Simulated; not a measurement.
## Simulated STM of graphene on Co(0001)

Aim: Tersoff-Hamann images and vacuum spectra of graphene on Co(0001).

Main program and level: unnamed code; plane-wave DFT, PBE-D3(BJ), built-in PAW, in the first sound run; inputs show where later runs differ.

### 1. Starting point

The cell holds 6 atoms: 4 Co and 2 C. Cell: a = 2.467 Å, b = 2.467 Å, c = 25.407 Å, α = 90.0°, β = 90.0°, γ = 120.0°. Vacuum lies along c.

### 2. Relaxation

The structure is relaxed first, because levels and dipoles at a surface follow the positions of the outer atoms.

File input.yaml:

```yaml
crystal:
  lattice:
    - [2.467, 0.0, 0.0]
    - [-1.2335, 2.1364846711, 0.0]
    - [0.0, 0.0, 25.40683]
  atoms:
    - { symbol: Co, position: [0.33333333, 0.66666667, 0.3345557081], spin: 1.7 }
    - { symbol: Co, position: [0.0, 0.0, 0.4146762898], spin: 1.7 }
    - { symbol: Co, position: [0.33333333, 0.66666667, 0.4947968715], spin: 1.7 }
    - { symbol: Co, position: [0.0, 0.0, 0.5749174533], spin: 1.7 }
    - { symbol: C, position: [0.0, 0.0, 0.6654442919] }
    - { symbol: C, position: [0.66666666, 0.33333334, 0.6654442919] }
magnetization:
  spin_polarized: true
kpoints:
  mp_grid: { grid: [13, 13, 1] }
hamiltonian:
  xc: pbe
  dispersion: d3bj
scf:
  occupations: { method: fermi_dirac, width: 0.1 }
  convergence: { dr2_threshold: 1.0e-08 }
efield:
  axis: 3
  dipole_correction: true
  ramp_position: 0.97
  ramp_width: 0.06
relax:
  f_tol: 0.015
  max_steps: 90
  constraints: [{ sites: [0, 1] }]
output:
  write_potential: true
  write_density: true
  volumetric_format: npy
```

Run with:

```bash
$ dft run input.yaml --threads 4 --pin off --max-ram 6144MiB --backend cpu --events-out ev --progress --plain --runs-dir out
```

Numbers of over 12 decimals in the logs are rounded to 6 here.

Output:

```text
Engine: dft, x86_64-unknown-linux-gnu
Pseudopotentials: kind: paw
Pseudopotential: Co, paw, valence charge 17, recommended cutoff 420 eV (normal), Co.paw
Pseudopotential: C, paw, valence charge 4, recommended cutoff 420 eV (normal), C.paw
Functional definition: PBE
  parameter kappa = 0.804
  parameter beta = 0.066725
  exchange = pbe_x(kappa = kappa, mu = beta*pi^2/3)
  correlation = pbe_c(beta = beta)
Crystal: 6 atoms, lattice volume = 133.912 Å³
Basis set: ecut = 420 eV, 2539 PW (Γ), exchange–correlation on 36×36×360 points (8 copies of the dense FFT grid, shifted against one another)
Bands: 50, of which v1, the nominal top of the filled ones, is band 38 counted from 1 (37 counted from 0)
Symmetry: 6 space group operations
k-points: 21 of 169 (time reversal used)
Non-local potential: Co, projectors of the file, l = 0: 3, l = 1: 2, l = 2: 3, l = 3: 1
Non-local potential: C, projectors of the file, l = 0: 2, l = 1: 2, l = 2: 1
PAW form: soft (Blöchl's): semilocal exchange-correlation on the pseudo side does not see the compensation charge
PAW one-centre angular grid: Co, 590 points (default); XC on 64 Gauss nodes
PAW one-centre angular grid: C, 110 points (default); XC on 64 Gauss nodes
Initial density: superposition of atomic densities (neutral atoms: chi_scale 0, normalization atom)
Starting moments: Σ|m| = 6.8 μB on 4 of 6 sites
Initial wavefunctions: pseudopotential atomic-orbital guess
Functional: x = pbe(κ = 0.804, μ = 0.219515), c = pbe(β = 0.066725)
SCF iter   1: F=—  HF=-21005.593378 eV  |F-HF|=—  |Δ(HF+E_count)|=         —  Δρ=5.53e-2 (↑2.59e-2 ↓5.53e-2)  dr2=7.34e0  dr2_m=5.79e-1  M=6.711 μB ∫|m|=6.965 μB  β_m=1.00  ethr=3.10e-3  p=-0.000 e·Å  D=-7.48e-7 V/Å  ΔV_dip=0.00 eV  dr2_dipole=7.65e-2  V_vac-E_F(+/−)=7.52/7.52 eV  ⟨swp⟩=11.1  Hψ=10806  notcnv=0  defer=23
Mixer restart at iter 1: flushing history
efield: sawtooth ramp at fractional position 0.9700 (set: `efield.ramp_position`, or a place that a band, a saddle search or an elastic batch's reference lends), width 0.0600; the density the first Hamiltonian is built on has a dipole p = -0.000 e·Å; the dipole correction subtracts the counter field D = -7.48e-7 V/Å, which shifts the + side's vacuum level by +0.00 eV against the − side's; the planar-averaged density in the ramp window peaks in size at 5.0e-6 e/Å³
preconditioner: auto → LDOS  [metal: Δε(μ)=0.017 eV  Ē_g=8.495 eV  σ=0.100 eV  W_gap=0.04  n_scr=20 (ndim 8)  ℏωp=21.3 eV  f_vac=0.536  D(μ)=4.49/eV (n_scr^D=18)]
spin=Collinear: LDOS preconditioning applied to the charge; magnetization (m = ρ↑ − ρ↓) channel mixes plain (no charge-response kernel on spin).
SCF iter   2: F=—  HF=-21004.399658 eV  |F-HF|=—  |Δ(HF+E_count)|=    1.19e0  Δρ=1.82e-2 (↑1.82e-2 ↓1.74e-2)  dr2=1.61e0  dr2_m=6.74e-2  M=6.741 μB ∫|m|=7.253 μB  β_m=0.36  ethr=3.10e-3  p=0.032 e·Å  D=4.30e-2 V/Å  ΔV_dip=-1.09 eV  dr2_dipole=1.89e-1  V_vac-E_F(+/−)=5.58/6.67 eV  ⟨swp⟩=2.7  Hψ=3809  notcnv=0  defer=74
density mixer auto → msr1: a metal under ldos (density of states about μ 2.62 of a free-electron gas's, 20 screened modes)
SCF iter   3: F=—  HF=-21005.627758 eV  |F-HF|=—  |Δ(HF+E_count)|=    1.23e0  Δρ=9.90e-3 (↑8.75e-3 ↓9.90e-3)  dr2=6.70e-1  dr2_m=1.67e-2  M=6.725 μB ∫|m|=7.323 μB  β_m=0.51  ethr=2.12e-3  p=0.050 e·Å  D=6.78e-2 V/Å  ΔV_dip=-1.72 eV  dr2_dipole=1.67e-1  V_vac-E_F(+/−)=4.34/6.06 eV  ⟨swp⟩=3.2  Hψ=3756  notcnv=0  defer=77
SCF iter   4: F=—  HF=-21006.526588 eV  |F-HF|=—  |Δ(HF+E_count)|=   8.99e-1  Δρ=5.06e-3 (↑4.69e-3 ↓5.06e-3)  dr2=1.79e-1  dr2_m=5.04e-3  M=6.660 μB ∫|m|=7.370 μB  β_m=0.55  ethr=8.81e-4  p=0.059 e·Å  D=8.00e-2 V/Å  ΔV_dip=-2.03 eV  dr2_dipole=5.37e-2  V_vac-E_F(+/−)=3.37/5.40 eV  ⟨swp⟩=3.4  Hψ=3959  notcnv=0  defer=83
SCF iter   5: F=—  HF=-21006.681346 eV  |F-HF|=—  |Δ(HF+E_count)|=         —  Δρ=2.14e-3 (↑1.96e-3 ↓2.14e-3)  dr2=2.09e-2  dr2_m=3.96e-3  M=6.595 μB ∫|m|=7.315 μB  β_m=0.55  ethr=2.35e-4  p=0.050 e·Å  D=6.77e-2 V/Å  ΔV_dip=-1.72 eV  dr2_dipole=7.32e-3  V_vac-E_F(+/−)=3.48/5.20 eV  ⟨swp⟩=2.2  Hψ=3541  notcnv=0  defer=82
SCF iter   6: F=—  HF=-21006.690278 eV  |F-HF|=—  |Δ(HF+E_count)|=   8.93e-3  Δρ=1.05e-3 (↑8.33e-4 ↓1.05e-3)  dr2=2.48e-3  dr2_m=4.33e-4  M=6.580 μB ∫|m|=7.313 μB  β_m=0.63  ethr=2.76e-5  p=0.048 e·Å  D=6.52e-2 V/Å  ΔV_dip=-1.66 eV  dr2_dipole=8.79e-5  V_vac-E_F(+/−)=3.49/5.15 eV  ⟨swp⟩=2.2  Hψ=3509  notcnv=0  defer=83
SCF iter   7: F=—  HF=-21006.692724 eV  |F-HF|=—  |Δ(HF+E_count)|=   2.45e-3  Δρ=1.05e-3 (↑1.05e-3 ↓5.48e-4)  dr2=3.19e-3  dr2_m=1.76e-4  M=6.575 μB ∫|m|=7.319 μB  β_m=0.54  ethr=3.26e-6  p=0.047 e·Å  D=6.41e-2 V/Å  ΔV_dip=-1.63 eV  dr2_dipole=4.66e-4  V_vac-E_F(+/−)=3.49/5.12 eV  ⟨swp⟩=2.6  Hψ=4065  notcnv=0  defer=83
SCF iter   8: F=—  HF=-21006.692881 eV  |F-HF|=—  |Δ(HF+E_count)|=   1.58e-4  Δρ=2.34e-4 (↑2.34e-4 ↓1.56e-4)  dr2=8.24e-5  dr2_m=3.01e-5  M=6.571 μB ∫|m|=7.322 μB  β_m=0.62  ethr=3.26e-6  p=0.047 e·Å  D=6.32e-2 V/Å  ΔV_dip=-1.61 eV  dr2_dipole=4.10e-10  V_vac-E_F(+/−)=3.48/5.09 eV  ⟨swp⟩=2.4  Hψ=3449  notcnv=0  defer=83
SCF iter   9: F=—  HF=-21006.693066 eV  |F-HF|=—  |Δ(HF+E_count)|=   1.85e-4  Δρ=9.25e-5 (↑9.25e-5 ↓8.92e-5)  dr2=3.21e-5  dr2_m=4.28e-6  M=6.569 μB ∫|m|=7.324 μB  β_m=0.56  ethr=1.08e-7  p=0.046 e·Å  D=6.27e-2 V/Å  ΔV_dip=-1.59 eV  dr2_dipole=4.97e-7  V_vac-E_F(+/−)=3.48/5.07 eV  ⟨swp⟩=2.7  Hψ=4241  notcnv=0  defer=85
SCF iter  10: F=—  HF=-21006.693063 eV  |F-HF|=—  |Δ(HF+E_count)|=   2.96e-6  Δρ=3.54e-5 (↑3.54e-5 ↓3.23e-5)  dr2=4.43e-6  dr2_m=7.38e-7  M=6.569 μB ∫|m|=7.326 μB  β_m=0.55  ethr=4.22e-8  p=0.046 e·Å  D=6.26e-2 V/Å  ΔV_dip=-1.59 eV  dr2_dipole=1.05e-8  V_vac-E_F(+/−)=3.48/5.07 eV  ⟨swp⟩=2.2  Hψ=3302  notcnv=0  defer=85
SCF iter  11: F=—  HF=-21006.693063 eV  |F-HF|=—  |Δ(HF+E_count)|=   2.76e-8  Δρ=2.18e-5 (↑2.18e-5 ↓1.96e-5)  dr2=5.50e-7  dr2_m=3.56e-7  M=6.569 μB ∫|m|=7.326 μB  β_m=0.68  ethr=5.83e-9  p=0.046 e·Å  D=6.25e-2 V/Å  ΔV_dip=-1.59 eV  dr2_dipole=5.09e-8  V_vac-E_F(+/−)=3.48/5.07 eV  ⟨swp⟩=2.7  Hψ=3507  notcnv=0  defer=85
SCF iter  12: F=—  HF=-21006.693066 eV  |F-HF|=—  |Δ(HF+E_count)|=   2.35e-6  Δρ=2.08e-5 (↑1.28e-5 ↓2.08e-5)  dr2=7.76e-7  dr2_m=8.19e-8  M=6.569 μB ∫|m|=7.327 μB  β_m=0.76  ethr=7.24e-10  p=0.046 e·Å  D=6.24e-2 V/Å  ΔV_dip=-1.59 eV  dr2_dipole=8.16e-11  V_vac-E_F(+/−)=3.48/5.07 eV  ⟨swp⟩=2.8  Hψ=4150  notcnv=0  defer=85
[...]
preconditioner: auto → LDOS  [metal: Δε(μ)=0.031 eV  Ē_g=8.277 eV  σ=0.100 eV  W_gap=0.08  n_scr=14 (ndim 8)  ℏωp=21.3 eV  f_vac=0.557  D(μ)=3.75/eV (n_scr^D=18)]
spin=Collinear: LDOS preconditioning applied to the charge; magnetization (m = ρ↑ − ρ↓) channel mixes plain (no charge-response kernel on spin).
SCF iter   2: F=—  HF=-21006.746060 eV  |F-HF|=—  |Δ(HF+E_count)|=   4.18e-5  Δρ=1.31e-4 (↑1.31e-4 ↓1.31e-4)  dr2=6.82e-5  dr2_m=3.79e-7  M=6.440 μB ∫|m|=7.175 μB  β_m=0.33  ethr=3.54e-7  p=0.048 e·Å  D=6.49e-2 V/Å  ΔV_dip=-1.65 eV  dr2_dipole=1.20e-5  V_vac-E_F(+/−)=3.42/5.07 eV  ⟨swp⟩=2.0  Hψ=3109  notcnv=0  defer=95
density mixer auto → msr1: a metal under ldos (density of states about μ 2.32 of a free-electron gas's, 20 screened modes)
SCF iter   3: F=—  HF=-21006.746053 eV  |F-HF|=—  |Δ(HF+E_count)|=   6.55e-6  Δρ=8.62e-5 (↑8.62e-5 ↓7.74e-5)  dr2=1.59e-5  dr2_m=1.98e-6  M=6.440 μB ∫|m|=7.175 μB  β_m=0.49  ethr=8.98e-8  p=0.048 e·Å  D=6.49e-2 V/Å  ΔV_dip=-1.65 eV  dr2_dipole=9.85e-7  V_vac-E_F(+/−)=3.42/5.07 eV  ⟨swp⟩=2.0  Hψ=2585  notcnv=0  defer=95
SCF iter   4: F=—  HF=-21006.746056 eV  |F-HF|=—  |Δ(HF+E_count)|=   2.55e-6  Δρ=3.45e-5 (↑2.78e-5 ↓3.45e-5)  dr2=6.70e-6  dr2_m=2.53e-7  M=6.440 μB ∫|m|=7.174 μB  β_m=0.47  ethr=2.09e-8  p=0.048 e·Å  D=6.47e-2 V/Å  ΔV_dip=-1.64 eV  dr2_dipole=6.58e-7  V_vac-E_F(+/−)=3.42/5.07 eV  ⟨swp⟩=2.0  Hψ=3088  notcnv=0  defer=95
SCF iter   5: F=—  HF=-21006.746057 eV  |F-HF|=—  |Δ(HF+E_count)|=   9.01e-7  Δρ=1.69e-5 (↑1.69e-5 ↓1.45e-5)  dr2=5.06e-7  dr2_m=2.35e-7  M=6.440 μB ∫|m|=7.174 μB  β_m=0.73  ethr=8.82e-9  p=0.048 e·Å  D=6.47e-2 V/Å  ΔV_dip=-1.64 eV  dr2_dipole=5.13e-8  V_vac-E_F(+/−)=3.42/5.07 eV  ⟨swp⟩=2.1  Hψ=2802  notcnv=0  defer=95
SCF iter   6: F=—  HF=-21006.746058 eV  |F-HF|=—  |Δ(HF+E_count)|=   1.15e-6  Δρ=1.03e-5 (↑1.03e-5 ↓8.46e-6)  dr2=3.31e-7  dr2_m=2.82e-8  M=6.440 μB ∫|m|=7.174 μB  β_m=0.65  ethr=6.66e-10  p=0.048 e·Å  D=6.47e-2 V/Å  ΔV_dip=-1.64 eV  dr2_dipole=6.32e-9  V_vac-E_F(+/−)=3.43/5.07 eV  ⟨swp⟩=2.8  Hψ=4049  notcnv=0  defer=95
SCF iter   7: F=—  HF=-21006.746058 eV  |F-HF|=—  |Δ(HF+E_count)|=   3.31e-8  Δρ=4.43e-6 (↑4.43e-6 ↓3.21e-6)  dr2=9.15e-8  dr2_m=1.28e-8  M=6.440 μB ∫|m|=7.174 μB  β_m=0.70  ethr=4.35e-10  p=0.048 e·Å  D=6.47e-2 V/Å  ΔV_dip=-1.64 eV  dr2_dipole=2.70e-8  V_vac-E_F(+/−)=3.43/5.07 eV  ⟨swp⟩=2.2  Hψ=3576  notcnv=0  defer=95
SCF iter   8: F=—  HF=-21006.746058 eV  |F-HF|=—  |Δ(HF+E_count)|=   7.80e-9  Δρ=3.12e-6 (↑3.12e-6 ↓1.63e-6)  dr2=3.16e-8  dr2_m=2.84e-9  M=6.440 μB ∫|m|=7.174 μB  β_m=0.60  ethr=1.20e-10  p=0.048 e·Å  D=6.47e-2 V/Å  ΔV_dip=-1.64 eV  dr2_dipole=4.15e-9  V_vac-E_F(+/−)=3.43/5.07 eV  ⟨swp⟩=2.5  Hψ=3431  notcnv=0  defer=95
SCF iter   9: F=—  HF=-21006.746058 eV  |F-HF|=—  |Δ(HF+E_count)|=   1.02e-8  Δρ=9.97e-7 (↑9.97e-7 ↓9.16e-7)  dr2=8.57e-9  dr2_m=8.37e-10  M=6.440 μB ∫|m|=7.174 μB  β_m=0.71  ethr=4.16e-11  p=0.048 e·Å  D=6.47e-2 V/Å  ΔV_dip=-1.64 eV  dr2_dipole=1.93e-9  V_vac-E_F(+/−)=3.43/5.07 eV  ⟨swp⟩=2.2  Hψ=2983  notcnv=0  defer=95
SCF iter  10: F=-21006.746058 eV  HF=-21006.746058 eV  |F-HF|=8.45e-9  |Δ(HF+E_count)|=   8.83e-9  Δρ=1.53e-6 (↑6.66e-7 ↓1.53e-6)  dr2=8.18e-9  dr2_m=5.14e-10  M=6.440 μB ∫|m|=7.174 μB  ethr=1.13e-11  p=0.048 e·Å  D=6.47e-2 V/Å  ΔV_dip=-1.64 eV  dr2_dipole=9.07e-10  V_vac-E_F(+/−)=3.43/5.07 eV  ⟨swp⟩=7.1  Hψ=13102  notcnv=0
SCF 5 converged in 10 iterations: F = -21006.746058 eV  dr2 = 8.18e-9
relax step   5: F+E_penalty+E_count = -21006.74605780 eV  Δ(F+E_penalty+E_count) = -9.498e-5 eV  max|allowed force component| = 1.970e-3 eV/Å  Δτ_max = 0.0051 Å  (10 SCF iters, accepted)
NSCF: frozen V_eff on 21 k-points
the band table was solved once a step of the walk had ended and its energy, with any forces and stress, was formed, with the checks that follow a solve (11424 applications of the Hamiltonian). They found nothing against the state; the energy, forces and stress were not computed again (output.eigenvalues in the input reference)
WARN: The output density's exchange-correlation potential varies sharply where the density is thin. Do not read a vacuum level from v_tot or v_xc, or from such a field of the output density. On a cell that repeats whose density bears no net charge and no dipole along the vacuum's axis use v_es (v_loc + v_h of the components); under efield.dipole_correction with no amplitude use v_es + v_field, which holds any externa [...]
SCF converged after 10 iterations
Magnetization: 6.4395 μB (41.2198 up, 34.7802 down)
Absolute magnetization: 7.1762 μB (∫|ρ↑−ρ↓|, with the PAW one-centre terms)
Spin contamination: 0.1424 ħ² per cell (⟨S²⟩ above its minimum at these occupations)
Per-site moments (μB) at R_I (Å): [(1.804879, 1.017637), (1.696916, 1.017637), (1.639695, 0.994770), (1.562928, 0.880422), (-0.026800, 0.587567), (0.026125, 0.587567)]
Free energy (F): -21006.746058 eV
Harris-Foulkes:  -21006.746058 eV  (|F-HF|=8.45e-9)
Internal energy: -21006.620052 eV  (E = F + TS)
E sigma→0 (E₀):  -21006.683055 eV
Entropy (-TS):   -0.126006 eV (-21.001 meV/atom)
Fermi energy:    4.829567 eV
Dipole field:    D = 0.064613 V/Å  (p = 0.047817 e·Å, saw-weighted, corrected)
Work function:   Φ+ = 3.4260 eV   Φ− = 5.0677 eV
Levels:          The Fermi level and band energies are counted from a zero that moves with the ramp; work functions are not
--- Per-component energies (eV) ---
  E_band       = -1964.280790
  E_kinetic    = 1999.951721
  E_local      = -183221.540164  (includes V_loc(G=0)·N_el)
  E_nonlocal   = 1875.675899
  E_hartree    = 90145.939202
  E_xc         = -732.105814
  E_vxc        = -939.753541  (∫ρ·V_xc dr)
  E_paw        = -6262.657260  (= ΣΔE_a)
  E_vpaw       = -1973.652334  (= ΣTr[D̂ρ^β])
  E_aug_tail   = 0.000367  (compensation charges beyond the density's cutoff)
  E_efield     = 0.001545  (sawtooth field / dipole correction)
  E_vefield    = 3.158059  (∫n·V_field dr)
  E_ewald      = 75189.766072
  E_disp       = -1.651621  (pairwise vdW)
  E_smearing   = -0.126006  (= −TS)
  E_closure    = -0.000000  (closes the sum)
  Σ components = -21006.746058   (vs F -21006.746058, Δ=0.00e0)
--- Forces (eV/Å), atoms counted from 1 ---
  atom   1  Co     0.00000000     0.00000000     0.42016784
  atom   2  Co     0.00000000    -0.00000000    -0.42030978
  atom   3  Co    -0.00000000     0.00000000     0.00075981
  atom   4  Co     0.00000000    -0.00000000    -0.00005963
  atom   5  C     -0.00000000    -0.00000000     0.00142216
  atom   6  C      0.00000000     0.00000000    -0.00197036
  max |Σ_I F_I| component: 1.00e-5 eV/Å
--- Band table (eV; the first three rows and the last of 42) ---
  k-point 0 ↑: bands = [... 34 lower, 2.4875, 3.0550, 3.0550, 3.4445, 3.4445, 3.7866, 3.7866, 3.9458, ... 8 higher]
  k-point 1 ↑: bands = [... 34 lower, 2.5352, 2.9732, 3.0192, 3.3028, 3.4231, 3.5620, 3.7840, 3.9626, ... 8 higher]
  k-point 2 ↑: bands = [... 34 lower, 2.7119, 2.7599, 2.9959, 3.0546, 3.3847, 3.5982, 3.7770, 3.9995, ... 8 higher]
  k-point 20 ↓: bands = [... 34 lower, 4.7222, 5.2292, 5.5473, 5.7578, 5.8026, 5.9041, 6.2515, 9.6836, ... 8 higher]
--- Relaxed structure (5 steps of the walk, 5 accepted, 0 SCFs on fresh bases) ---
  F+E_penalty+E_count = -21006.74605780 eV   max|allowed force component| = 1.970e-3 eV/Å
  atoms:
    - { symbol: Co, position: [0.333333, 0.666667, 0.334556] }
    - { symbol: Co, position: [9.251858524756626e-17, 6.1679057383164585e-18, 0.414676] }
    - { symbol: Co, position: [0.333333, 0.666667, 0.494207] }
    - { symbol: Co, position: [9.251858524756626e-17, 6.1679057383164585e-18, 0.570801] }
    - { symbol: C, position: [9.251858524756626e-17, 6.1679057383164585e-18, 0.654808] }
    - { symbol: C, position: [0.666667, 0.333333, 0.654205] }
```

Elapsed: 32 s, on 4 threads of INTEL XEON PLATINUM 8581C at 2.10GHz (Emerald Rapids), shared host; peak memory 0.65 GiB; 2 min of CPU time.

Relaxation path:

| step | energy less that of the first step (eV) | largest force component (eV/Å) |
| --- | --- | --- |
| 1 | 0.0000 | 0.5240 |
| 2 | -0.0271 | 0.3159 |
| 3 | -0.0488 | 0.2515 |
| 4 | -0.0529 | 0.0413 |
| 5 | -0.0530 | 0.0020 |

Forces are held to the 6 operations that the run works with; a distortion that breaks them can't arise in this run.

The atoms that moved most (Å):

| atom | dx | dy | dz | length |
| --- | --- | --- | --- | --- |
| C6 | 0.000 | 0.000 | -0.286 | 0.286 |
| C5 | 0.000 | 0.000 | -0.270 | 0.270 |
| Co4 | 0.000 | 0.000 | -0.105 | 0.105 |
| Co3 | 0.000 | 0.000 | -0.015 | 0.015 |

Numbers from this step:

| Item | Value |
| --- | --- |
| energy at zero smearing | -21006.6831 eV |
| total moment | 6.440 μB |
| site moments | 1.805, 1.697, 1.640, 1.563, -0.02680, 0.02612 μB |
| work function, upper face | 3.426 eV |
| work function, lower face | 5.068 eV |
| dipole along the normal | 0.04782 e·Å |
| step between the vacuum levels | -1.642 eV |

Site moment by atom:

| atom | site moment (μB) |
| --- | --- |
| Co1 | 1.80 |
| Co2 | 1.70 |
| Co3 | 1.64 |
| Co4 | 1.56 |
| C5 | -0.03 |
| C6 | 0.03 |

The relaxation took 5 steps and lowered the energy by 0.053 eV; the largest force on the free atoms ends at 0.0020 eV/Å.

The work function of the upper face is 3.43 eV.

[end of part 1 of 3]

[Logs are printed without paths, hosts, clocks, repeated set-up lines and the standing remarks that a program may print on its own settings, such as how far it seeks lower states.]

[Hosts, paths, dates, database ids (printed as entryN), source tags and the programs' standing remarks are cut or masked in the printed files.]
